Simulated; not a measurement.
# SiGe2 (model cell, started as antifluorite), mode at q = (0, 0.25, 0.25) of 30.0i cm⁻¹, pattern of space group no. 51: energy from the parent against largest atomic shift, fitted and tested on a withheld row

System: SiGe2 (model cell, started as antifluorite), mode at q = (0, 0.25, 0.25) of 30.0i cm⁻¹, pattern of space group no. 51, 4 Si and 8 Ge in the cell. Cell as run: a = 4.327, b = 4.327, c = 12.239 Å, angles 90.0, 90.0, 90.0°, 12 atoms. From the study “SiGe2 (model cell, started as antifluorite): a soft mode frozen in”.

Method: DFT PBEsol, scalar-relativistic, plane waves, PAW. Settings shared by all rows: cutoff 420 eV, Methfessel-Paxton occupations, smearing width 0.15 eV. Each path keeps the symmetry of its pattern, so a lower phase may lie along a pattern not tried. The starting cell was built on a prototype and not taken from a measurement, so the phase need not exist.

The table, with one value held back:

```
largest atomic shift (Å)  energy from the parent (meV/atom)
                       0                              0.000
                    0.04                             -0.044
                    0.08                             -0.173
                    0.14                             -0.503
                    0.22                                  ?
                    0.32                             -2.153
                    0.45                             -3.151
                     0.6                             -1.459
```

Q: Fit the rows given and predict the energy from the parent at largest atomic shift = 0.22 Å.

**Law.** Measured from the parent, where it is zero, the energy is expanded in even powers of the amplitude, as for a mode whose two signs are alike. In symbols, E = c2 u² + c4 u⁴ + c6 u⁶, with energy from the parent in meV/atom.

**Fit.** Least squares on 6 rows gives c2 = -25.4635, c4 = 35.5392 and c6 = 66.4763.

```
largest atomic shift (Å)  computed      fit  computed − fit
                    0.04    -0.044  -0.0407         -0.0033
                    0.08    -0.173  -0.1615         -0.0115
                    0.14    -0.503  -0.4849         -0.0181
                    0.32    -2.153  -2.1634          0.0104
                    0.45    -3.151  -3.1470         -0.0040
                     0.6    -1.459  -1.4595          0.0005
```

The quadratic term is negative, so the parent is unstable along this mode; the fit's minimum lies at u = 0.47 Å, 3.17 meV/atom down.

**Prediction.** At largest atomic shift = 0.22 Å the law predicts -1.1416 meV/atom. The computed value is -1.132 meV/atom, 0.0096 above the prediction (0.8 % of it). The row lies between fitted rows, so this is an interpolation. The miss is about equal to the rms residual of the fit, 0.0100.

Wall times in the study that this comes from, which may hold more runs than are used here (PBEsol, SiGe2, cutoff 420 eV), all on 4 threads of Arm Neoverse V2, shared host:

| run | atoms | k-mesh | q-mesh | runs | wall time |
| --- | --- | --- | --- | --- | --- |
| SCF | 3 | 6×6×6 | – | 1 | 0.88 s |
| cell relaxation | 3 | 10×10×10 | – | 2 | 1.5 to 3.9 s each |
| cell relaxation | 3 | 12×12×12 | – | 1 | 2.8 s |
| SCF | 3 | 12×12×12 | – | 1 | 1.4 s |
| DFPT phonons | 3 | 12×12×12 | – | 1 | 11 s |
| DFPT phonons | 3 | 12×12×12 | 4×4×4 | 1 | 6.1 min |
| SCF | 12 | 8×6×4 | – | 9 | 5.2 to 13 s each |
| cell relaxation | 12 | 8×6×4 | – | 1 | 4.4 min |
| SCF | 12 | 8×8×4 | – | 26 | 7.5 to 19 s each |
| cell relaxation | 12 | 8×8×4 | – | 2 | 2.4 to 3.1 min each |

[Logs are printed without paths, hosts, clocks, repeated set-up lines and the standing remarks that a program may print on its own settings, such as how far it seeks lower states.]

[Hosts, paths, dates, database ids (printed as entryN), source tags and the programs' standing remarks are cut or masked in the printed files.]
